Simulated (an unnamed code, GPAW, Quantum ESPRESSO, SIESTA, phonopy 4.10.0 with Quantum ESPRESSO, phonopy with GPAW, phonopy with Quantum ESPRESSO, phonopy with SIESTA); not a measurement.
# KAl (Pm-3m): bases and programs for finite displacements

Aim: the phonons of KAl (Pm-3m) from the forces of several programs and bases.

Program: Quantum ESPRESSO 7.5. Level of theory: DFT PBEsol, scalar-relativistic, plane waves, PseudoDojo norm-conserving pseudopotentials (first level). Results are calculated unless marked as measured.

The structure was built from a prototype and need not be the compound's stable phase.

**1. Set-up**

It takes space group Pm-3m (No. 221, cubic). The conventional cell has a = 4.381 Å, b = 4.381 Å, c = 4.381 Å, α = 90.00°, β = 90.00°, γ = 90.00°. Nearest to Al lie 8 K at 3.79 Å. K has 8 Al at 3.79 Å nearest. Farther neighbours are not listed.

**2. A probe with smearing**

A cheap run with smearing and empty bands tells whether the crystal has a gap, which sets the smearing width and the k meshes later on.

This step: DFT PBEsol, scalar-relativistic, plane waves, PAW; PAW set soft_1 (unnamed code).

The input, input.yaml:

```yaml
crystal:
  lattice:
    - [4.38082218, 0.0, 0.0]
    - [0.0, 4.38082218, 0.0]
    - [0.0, 0.0, 4.38082218]
  atoms:
    - { symbol: Al, position: [0.0, 0.0, 0.0] }
    - { symbol: K, position: [0.5, 0.5, 0.5] }
kpoints:
  mp_grid: { grid: [4, 4, 4] }
hamiltonian:
  xc: pbesol
  pseudopotentials: { kind: paw, paw: { folder: soft_1 }, xc_functional: pbe }
scf:
  occupations: { method: gaussian, width: 0.1 }
output:
  forces: true
  stress: true
  eigenvalues: true
```

Command:

```bash
dft run input.yaml --threads 4 --pin off --max-ram 9216MiB --backend cpu --events-out ev --progress --plain --runs-dir out
```

Numbers of over 12 decimals in the logs are rounded to 6 here.

The program printed:

```text
Engine: dft, aarch64-unknown-linux-gnu
Pseudopotentials: kind: paw
Pseudopotential: Al, paw, valence charge 3, recommended cutoff 420 eV (normal), soft_1/Al.paw
Pseudopotential: K, paw, valence charge 9, recommended cutoff 420 eV (normal), soft_1/K.paw
Functional definition: PBEsol
  exchange = pbesol_x
  correlation = pbesol_c
Crystal: 2 atoms, lattice volume = 84.075 Å³
Basis set: ecut = 420 eV, 1647 PW (Γ), exchange–correlation on 60×60×60 points (8 copies of the dense FFT grid, shifted against one another)
Bands: 10, of which v1, the nominal top of the filled ones, is band 6 counted from 1 (5 counted from 0)
Symmetry: 48 space group operations
Space group: Pm-3m (ITA 221), of the structure as read, at distance tolerance 4.4e-5 Å
k-points: 10 of 64
Non-local potential: Al, projectors of the file, l = 0: 2, l = 1: 2, l = 2: 1
Non-local potential: K, projectors of the file, l = 0: 3, l = 1: 2, l = 2: 2
[...]
E_smearing   = -0.006671  (= −TS)
  E_closure    = 0.000000  (closes the sum)
  Σ components = -2039.187194   (vs F -2039.187194, Δ=0.00e0)
--- Forces (eV/Å), atoms counted from 1 ---
  atom   1  Al    -0.00000000    -0.00000000    -0.00000000
  atom   2  K      0.00000000    -0.00000000     0.00000000
  max |Σ_I F_I| component: 3.05e-29 eV/Å
--- Stress (GPa, compression-positive) ---
       -2.103025      -0.000000       0.000000
       -0.000000      -2.103025      -0.000000
        0.000000      -0.000000      -2.103025
  P = ⅓ Tr σ = -2.1030 GPa (-21.030 kbar)
--- Band table (eV; the first three rows and the last of 10) ---
  k-point 0: bands = ["-28.2561", "-11.7938", "-11.7938", "-11.7938", "-2.8464", "4.6158", "4.6158", "4.6158", "5.3081", "5.3081"]
  k-point 1: bands = ["-28.2542", "-11.8391", "-11.7896", "-11.7896", "-2.4544", "2.2737", "4.6492", "4.6492", "5.7456", "6.5381"]
  k-point 2: bands = ["-28.2523", "-11.8837", "-11.7854", "-11.7854", "-1.8714", "0.8725", "4.6771", "4.6771", "6.7012", "7.6007"]
  k-point 9: bands = ["-28.2451", "-11.8549", "-11.8549", "-11.8549", "-0.5020", "2.2599", "2.2599", "2.2599", "5.9992", "5.9992"]
[key lines of the parts left out:]
SCF converged after 6 iterations
Free energy (F): -2039.187194 eV
Fermi energy:    2.530688 eV
```

The job ended after 0.89 s (4 threads of Arm Neoverse V2, shared host; peak memory 0.27 GiB).

Worked out from the results:

```
pressure          : -2.103 GPa
volume per atom   : 42.04 Å³
gap on the k-mesh : 0 eV
```

No gap opens on this mesh, so smearing is kept; the start stands at -2.1 GPa.

**3. The level's own cell, Quantum ESPRESSO PBEsol**

A level has its own equilibrium cell, which is sought here; levels that aren't relaxed below take the first one's cell. Plane waves with PseudoDojo NC potentials: the basis doesn't move with the atoms and converges with the cutoff.

This step: DFT PBEsol, scalar-relativistic, plane waves, PseudoDojo norm-conserving pseudopotentials (Quantum ESPRESSO 7.5).

The input, relax.py:

```python
import os
import numpy as np
from ase.io import read, write
from ase.calculators.espresso import Espresso, EspressoProfile
from ase.constraints import FixSymmetry
from ase.optimize import BFGS
from ase.filters import FrechetCellFilter

def calculator(label):
    return Espresso(profile=EspressoProfile(command='mpirun -n 4 pw.x -nk 4', pseudo_dir=os.path.abspath('pseudo')), directory=label,
                    pseudopotentials={'Al': 'Al.upf', 'K': 'K.upf'}, kpts=(10, 10, 10),
                    input_data=dict(ecutwfc=77.0, ecutrho=308.0, occupations='smearing', smearing='fd', degauss=0.00735, conv_thr=1e-10,
                                    mixing_beta=0.7, electron_maxstep=200, tprnfor=True, tstress=True))

atoms = read('POSCAR')
atoms.set_constraint(FixSymmetry(atoms, symprec=1e-3))
atoms.calc = calculator('relax')
opt = BFGS(FrechetCellFilter(atoms), trajectory='relax.traj')
if not opt.run(fmax=0.002, steps=80):
    raise RuntimeError('relaxation not converged')
print('cell', atoms.cell.cellpar().round(4), 'volume per atom', round(atoms.get_volume() / len(atoms), 4))
```

The input, POSCAR:

```
Al K 
 1.0000000000000000
     4.3808221800000000    0.0000000000000000    0.0000000000000000
     0.0000000000000000    4.3808221800000000    0.0000000000000000
     0.0000000000000000    0.0000000000000000    4.3808221800000000
 Al  K  
   1   1
Direct
  0.0000000000000000  0.0000000000000000  0.0000000000000000
  0.5000000000000000  0.5000000000000000  0.5000000000000000
```

Command:

```bash
python relax.py
```

The program printed:

```text
[clock times left out]
Step          Energy          fmax
BFGS:    0     -878.067211        0.570773
BFGS:    1     -878.080914        0.549880
BFGS:    2     -878.203540        0.235909
BFGS:    3     -878.218360        0.061970
BFGS:    4     -878.219607        0.004914
BFGS:    5     -878.219614        0.000091
cell [ 4.0406  4.0406  4.0406 90.     90.     90.    ] volume per atom 32.9848
```

Step by step:

| step | energy less that of the first step (eV) | volume (Å³) |
| --- | --- | --- |
| 1 | 0.0000 | 84.07 |
| 2 | -0.0137 | 83.05 |
| 3 | -0.1363 | 61.53 |
| 4 | -0.1511 | 67.33 |
| 5 | -0.1524 | 66.08 |
| 6 | -0.1524 | 65.97 |

| conventional cell, symmetrised | before | after | change |
| --- | --- | --- | --- |
| a (Å) | 4.381 | 4.041 | -7.8 % |
| b (Å) | 4.381 | 4.041 | -7.8 % |
| c (Å) | 4.381 | 4.041 | -7.8 % |
| volume (Å³/atom) | 42.04 | 32.98 | -21.5 % |

The relaxed structure:

```
Al K
1.0
     4.04062    0.00000    0.00000
     0.00000    4.04062    0.00000
     0.00000    0.00000    4.04062
Al K
1 1
Direct
  0.00000 0.00000 0.00000
  0.50000 0.50000 0.50000
```

Numbers from this step:

| Property | Result |
| --- | --- |
| volume per atom | 32.98 Å³ |

The cutoff is raised for this step, since the stress converges more slowly than the forces and a low one would shrink the cell.

**4. Displaced cells, Quantum ESPRESSO PBEsol (own cell)**

Moving one atom of a 2×2×2 supercell by 0.01 Å and reading all forces gives a row of force constants; symmetry keeps the number of cells small.

The input, forces.py:

```python
import os
import numpy as np
from ase.io import read, write
from ase.calculators.espresso import Espresso, EspressoProfile
from glob import glob

def calculator(label):
    return Espresso(profile=EspressoProfile(command='mpirun -n 4 pw.x -nk 4', pseudo_dir=os.path.abspath('pseudo')), directory=label,
                    pseudopotentials={'Al': 'Al.upf', 'K': 'K.upf'}, kpts=(4, 4, 4),
                    input_data=dict(ecutwfc=66.0, ecutrho=264.0, occupations='smearing', smearing='fd', degauss=0.00735, conv_thr=1e-10,
                                    mixing_beta=0.7, electron_maxstep=200, tprnfor=True, tstress=False))

forces = []
for name in sorted(glob('POSCAR-*')):
    atoms = read(name, format='vasp')
    atoms.calc = calculator(name.replace('POSCAR', 'disp'))
    forces.append(atoms.get_forces())
    print(name, 'energy', round(atoms.get_potential_energy(), 6), 'eV  largest force', round(float(abs(forces[-1]).max()), 5), 'eV/A', flush=True)
np.save('forces.npy', np.array(forces))
```

The input, POSCAR:

```
Al K 
 1.0000000000000000
     4.0406184000000014    0.0000000000000000    0.0000000000000000
     0.0000000000000000    4.0406184000000014    0.0000000000000000
     0.0000000000000000    0.0000000000000000    4.0406184000000014
 Al  K  
   1   1
Direct
  0.0000000000000000  0.0000000000000000  0.0000000000000000
  0.5000000000000000  0.5000000000000000  0.5000000000000000
```

The input, displace.py:

```python
import phonopy
from phonopy.interface.calculator import read_crystal_structure, write_supercells_with_displacements

cell, info = read_crystal_structure('POSCAR', interface_mode='vasp')
ph = phonopy.Phonopy(cell, supercell_matrix=[2, 2, 2], primitive_matrix='P')
ph.generate_displacements(distance=0.01)
write_supercells_with_displacements('vasp', ph.supercell, ph.supercells_with_displacements)
ph.save('phonopy_disp.yaml')
print(len(ph.supercells_with_displacements), 'displaced supercells of', len(ph.supercell), 'atoms')
```

Command:

```bash
python displace.py
python forces.py
```

The program printed:

```text
POSCAR-001 energy -7025.667166 eV  largest force 0.01091 eV/A
POSCAR-002 energy -7025.667103 eV  largest force 0.02026 eV/A
```

The largest force components lie between 0.011 and 0.020 eV/Å.

**5. From forces to phonons, Quantum ESPRESSO PBEsol (own cell)**

Forces over shifts give the constants, symmetry fills in the rest, and the drift of the forces is removed so that the acoustic modes vanish at Γ. Only wavevectors that fit the supercell are exact.

The input, phonons.py:

```python
import numpy as np
import phonopy

ph = phonopy.load('phonopy_disp.yaml', produce_fc=False, is_nac=False)
f = np.load('forces.npy')
ph.forces = f - f.mean(axis=1, keepdims=True)
ph.produce_force_constants()
ph.symmetrize_force_constants()
ph.run_mesh([2, 2, 2], is_gamma_center=True)
for q, w, x in zip(ph.mesh.qpoints, ph.mesh.weights, ph.mesh.frequencies):
    print('q', np.round(q, 4), 'weight', w, 'THz', np.round(x, 3))
ph.run_mesh([15, 15, 15], is_gamma_center=True)
ph.run_thermal_properties(temperatures=[100, 300], cutoff_frequency=0.05)
for t, F, S, C in zip(*ph.thermal_properties.thermal_properties):
    print(f'T {t:.0f} K  F {F:.3f} kJ/mol  S {S:.3f} J/K/mol  Cv {C:.3f} J/K/mol')
```

Command:

```bash
python phonons.py
```

The program printed:

```text
q [0. 0. 0.] weight 1 THz [-0.     0.     0.     5.015  5.015  5.015]
q [-0.5  0.   0. ] weight 3 THz [-1.736  3.224  3.224  3.84   4.12   4.12 ]
q [-0.5 -0.5  0. ] weight 3 THz [-3.011 -3.011  3.107  4.333  4.635  4.635]
q [-0.5 -0.5 -0.5] weight 1 THz [-1.831 -1.831 -1.831  3.995  3.995  3.995]
T 100 K  F 2.367 kJ/mol  S 24.656 J/K/mol  Cv 29.962 J/K/mol
T 300 K  F -6.949 kJ/mol  S 62.894 J/K/mol  Cv 37.460 J/K/mol
```

Worked out from the results:

```yaml
share_of_modes_beyond_3i_cm_minus1_on_the_dense_interpolated_mesh: 0.2264
lowest_frequency_on_the_path: -100.4 cm⁻¹
highest_optical_zone_centre_mode_no_lo_to_term: 167.3 cm⁻¹
lowest_optical_zone_centre_mode: 167.3 cm⁻¹
lowest_mode_on_the_q_mesh_acoustic_ones_at_the_zone_centre_apart: -100.4 cm⁻¹
```

No LO-TO term; unit eigenvectors of the mass-weighted matrix. Modes at Γ, with each element's share of the kinetic energy:

| mode | frequency (cm⁻¹) | symmetry | Al % | K % |
| --- | --- | --- | --- | --- |
| 1 | 0.0 | T1u | 41 | 59 |
| 2 | 0.0 | T1u | 41 | 59 |
| 3 | 0.0 | T1u | 41 | 59 |
| 4 | 167.3 | T1u | 59 | 41 |
| 5 | 167.3 | T1u | 59 | 41 |
| 6 | 167.3 | T1u | 59 | 41 |

Displacements in mode 5 (167.3 cm⁻¹), the largest set to 1:
```
Al1  0.00  0.00  1.00
K2   0.00  0.00 -0.69
```

Frequencies (cm⁻¹) at each irreducible wavevector; negative means imaginary. Frequencies by wavevector:

| q (fractions) | star | mode 1 | mode 2 | mode 3 | mode 4 | mode 5 | mode 6 |
| --- | --- | --- | --- | --- | --- | --- | --- |
| 0 0 0 | 1 | 0 | 0 | 0 | 167.3 | 167.3 | 167.3 |
| -0.5 0 0 | 3 | -57.91 | 107.5 | 107.5 | 128.1 | 137.4 | 137.4 |
| -0.5 -0.5 0 | 3 | -100.4 | -100.4 | 103.6 | 144.5 | 154.6 | 154.6 |
| -0.5 -0.5 -0.5 | 1 | -61.08 | -61.08 | -61.08 | 133.3 | 133.3 | 133.3 |

Phonopy, no LO-TO term. The phonon branches at the labelled points (cm⁻¹):

| point | branch 1 | branch 2 | branch 3 | branch 4 | branch 5 | branch 6 |
| --- | --- | --- | --- | --- | --- | --- |
| Γ | 0 | 0 | 0 | 167 | 167 | 167 |
| halfway | -12 | 66 | 66 | 144 | 158 | 158 |
| X | -58 | 108 | 108 | 128 | 137 | 137 |
| halfway | -87 | 39 | 106 | 136 | 141 | 152 |
| M | -100 | -100 | 104 | 144 | 155 | 155 |
| halfway | -60 | 85 | 86 | 118 | 151 | 158 |
| Γ | 0 | 0 | 0 | 167 | 167 | 167 |
| halfway | 26 | 26 | 71 | 130 | 146 | 146 |
| R | -61 | -61 | -61 | 133 | 133 | 133 |
| halfway | -87 | 43 | 91 | 119 | 136 | 153 |
| X | -58 | 108 | 108 | 128 | 137 | 137 |
| jump to R | -61 | -61 | -61 | 133 | 133 | 133 |
| halfway | -85 | -85 | 93 | 119 | 146 | 146 |
| M | -100 | -100 | 104 | 144 | 155 | 155 |

The phonon branches as a text plot (rows in cm⁻¹):

```
    162 |****               ***********
    151 |  * **   ************ *       **         ******     ****
    139 |   ** *************  *      *   ****** *****   ** **  **
    128 |     ***  *        **        * *   *******  *** ****
    117 |        **                    *           ******    **
    106 |      ************                          * ***     **
     95 |     *            **         **            *        *
     84 |                    *                        *
     72 |    *     *         **      *  *          *        *
     61 |   *               * **                     *
     50 |  *                   *    *             *
     39 |                       *                   *
     28 | *                     *  *  ****
     17 |* *                     *  **   *
      6 |**                       **               *
     -6 |                        *               *
    -17 |   *                   *                          *
    -28 |    *             *   *          *
    -39 |           *         *           **      *
    -50 |     *              *              **  **
    -61 |      ***   *                     ******       ***
    -73 |         *       * *                   **     *   *
    -84 |          *     ***                      *****     **
    -95 |           ******                                    ***
         Γ      X      M          Γ            R        X|R     M
```

The phonon density of states has structure finer than the step of the table below, so its rows give means over 10 cm⁻¹, whole bins alone (the curve runs from -110 to 182 cm⁻¹). Peaks (cm⁻¹: height): Al -87.5: 0.0243, 35.4: 0.0102, 75.8: 0.0169, 99.7: 0.0188, 127.2: 0.0196, 143.8: 0.0378, 152.9: 0.0449; K 105.2: 0.0356, 127.2: 0.0413, 152.9: 0.0726.

Phonopy on the run's constants, 15x15x15 mesh, Gaussian sigma 2.1 cm-1. Phonon density of states against wavenumber; means over each step; values in 1/cm⁻¹/cell:

| wavenumber (cm⁻¹) | Al | K |
| --- | --- | --- |
| -100 | 0.00416 | 0.00109 |
| -90 | 0.0176 | 0.00425 |
| -80 | 0.0228 | 0.00517 |
| -70 | 0.0178 | 0.00387 |
| -60 | 0.0168 | 0.00431 |
| -50 | 0.00991 | 0.00330 |
| -40 | 0.00974 | 0.00331 |
| -30 | 0.00463 | 0.00238 |
| -20 | 0.00224 | 0.00183 |
| -10 | 3.0e-4 | 3.5e-4 |
| 0 | 4.4e-5 | 6.3e-5 |
| 10 | 4.2e-4 | 4.9e-4 |
| 20 | 0.00200 | 0.00121 |
| 30 | 0.00442 | 0.00204 |
| 40 | 0.00787 | 0.00334 |
| 50 | 0.00745 | 0.00375 |
| 60 | 0.00459 | 0.00391 |
| 70 | 0.00956 | 0.00719 |
| 80 | 0.0137 | 0.00775 |
| 90 | 0.0108 | 0.0101 |
| 100 | 0.0156 | 0.0250 |
| 110 | 0.00423 | 0.0214 |
| 120 | 0.00696 | 0.0323 |
| 130 | 0.0159 | 0.0324 |
| 140 | 0.0321 | 0.0401 |
| 150 | 0.0371 | 0.0552 |
| 160 | 0.0197 | 0.0224 |
| 170 | 0.00170 | 0.00125 |

The thermal lines of the log leave the imaginary modes out and are not taken as results.

The lowest mode on the 2×2×2 mesh, acoustic ones at Γ apart, is imaginary, 100i cm⁻¹.

**6. The level's own cell, GPAW LDA**

A level has its own equilibrium cell, which is sought here; levels that aren't relaxed below take the first one's cell. Plane waves don't move with the atoms and converge with the cutoff; the PAW setups add fixed atomic parts.

This step: DFT LDA, scalar-relativistic, plane waves, GPAW PAW setups (GPAW 26.7.0).

The input, relax.py:

```python
import os
import numpy as np
from ase.io import read, write
from gpaw import GPAW, PW, FermiDirac
from ase.constraints import FixSymmetry
from ase.optimize import BFGS
from ase.filters import FrechetCellFilter

def calculator(label):
    return GPAW(mode=PW(650), xc='LDA', kpts={'size': (10, 10, 10), 'gamma': True}, occupations=FermiDirac(0.1),
                convergence={'forces': 1e-4, 'density': 1e-7}, maxiter=200, txt=label + '.txt')

atoms = read('POSCAR')
atoms.set_constraint(FixSymmetry(atoms, symprec=1e-3))
atoms.calc = calculator('relax')
opt = BFGS(FrechetCellFilter(atoms), trajectory='relax.traj')
if not opt.run(fmax=0.002, steps=80):
    raise RuntimeError('relaxation not converged')
print('cell', atoms.cell.cellpar().round(4), 'volume per atom', round(atoms.get_volume() / len(atoms), 4))
```

POSCAR is that of step 4.

Command:

```bash
mpirun -n 4 gpaw python relax.py
```

The program printed:

```text
[clock times left out]
Step          Energy          fmax
BFGS:    0       -4.516871        0.181956
BFGS:    1       -4.518239        0.170324
BFGS:    2       -4.527372        0.012731
BFGS:    3       -4.527425        0.000794
cell [ 3.9645  3.9645  3.9645 90.     90.     90.    ] volume per atom 31.1565
cell [ 3.9645  3.9645  3.9645 90.     90.     90.    ] volume per atom 31.1565
cell [ 3.9645  3.9645  3.9645 90.     90.     90.    ] volume per atom 31.1565
cell [ 3.9645  3.9645  3.9645 90.     90.     90.    ] volume per atom 31.1565
```

Hardware: 4 MPI ranks.

The steps of the relaxation:

| step | energy less that of the first step (eV) | volume (Å³) |
| --- | --- | --- |
| 1 | 0.0000 | 65.97 |
| 2 | -0.0014 | 65.71 |
| 3 | -0.0105 | 62.07 |
| 4 | -0.0106 | 62.31 |

| conventional cell, symmetrised | before | after | change |
| --- | --- | --- | --- |
| a (Å) | 4.041 | 3.965 | -1.9 % |
| b (Å) | 4.041 | 3.965 | -1.9 % |
| c (Å) | 4.041 | 3.965 | -1.9 % |
| volume (Å³/atom) | 32.98 | 31.16 | -5.5 % |

Final coordinates:

```xyz
2
Lattice="3.9645 0.0000 0.0000 0.0000 3.9645 0.0000 0.0000 0.0000 3.9645" Properties=species:S:1:pos:R:3 pbc="T T T"
Al    0.0000    0.0000    0.0000
K     1.9823    1.9823    1.9823
```

Numbers from this step:

```
volume per atom : 31.16 Å³
```

Its volume is 5.5 % below that of the first level. The cutoff is raised for this step, since the stress converges more slowly than the forces and a low one would shrink the cell.

**7. Forces on displaced supercells, GPAW LDA (own cell)**

The input, forces.py:

```python
import os
import numpy as np
from ase.io import read, write
from gpaw import GPAW, PW, FermiDirac
from glob import glob
from ase.parallel import parprint, world

def calculator(label):
    return GPAW(mode=PW(600), xc='LDA', kpts={'size': (4, 4, 4), 'gamma': True}, occupations=FermiDirac(0.1),
                convergence={'forces': 1e-4, 'density': 1e-7}, maxiter=200, txt=label + '.txt')

forces = []
for name in sorted(glob('POSCAR-*')):
    atoms = read(name, format='vasp')
    atoms.calc = calculator(name.replace('POSCAR', 'disp'))
    forces.append(atoms.get_forces())
    parprint(name, 'energy', round(atoms.get_potential_energy(), 6), 'eV  largest force', round(float(abs(forces[-1]).max()), 5), 'eV/A', flush=True)
if world.rank == 0:
    np.save('forces.npy', np.array(forces))
```

The input, POSCAR:

```
Al K 
 1.0000000000000000
     3.9645416999999976    0.0000000000000000    0.0000000000000000
     0.0000000000000000    3.9645416999999976    0.0000000000000000
     0.0000000000000000    0.0000000000000000    3.9645416999999976
 Al  K  
   1   1
Direct
  0.0000000000000000  0.0000000000000000  0.0000000000000000
  0.5000000000000000  0.5000000000000000  0.5000000000000000
```

displace.py is that of step 4.

Command:

```bash
python displace.py
mpirun -n 4 gpaw python forces.py
```

The program printed:

```text
POSCAR-001 energy -35.88716 eV  largest force 0.01135 eV/A
POSCAR-002 energy -35.887093 eV  largest force 0.02192 eV/A
```

Hardware: 4 MPI ranks.

Worked out from the results:

| Property | Result |
| --- | --- |
| net force left over, by displaced cell | 0, 0 eV/Å |

The largest force components lie between 0.011 and 0.022 eV/Å.

(Part 1 of 3 ends here.)

[Host names and launcher messages were left out of these logs when they were recorded.]

[Logs are printed without paths, hosts, clocks, repeated set-up lines and the standing remarks that a program may print on its own settings, such as how far it seeks lower states.]

[Hosts, paths, dates, database ids (printed as entryN), source tags and the programs' standing remarks are cut or masked in the printed files.]
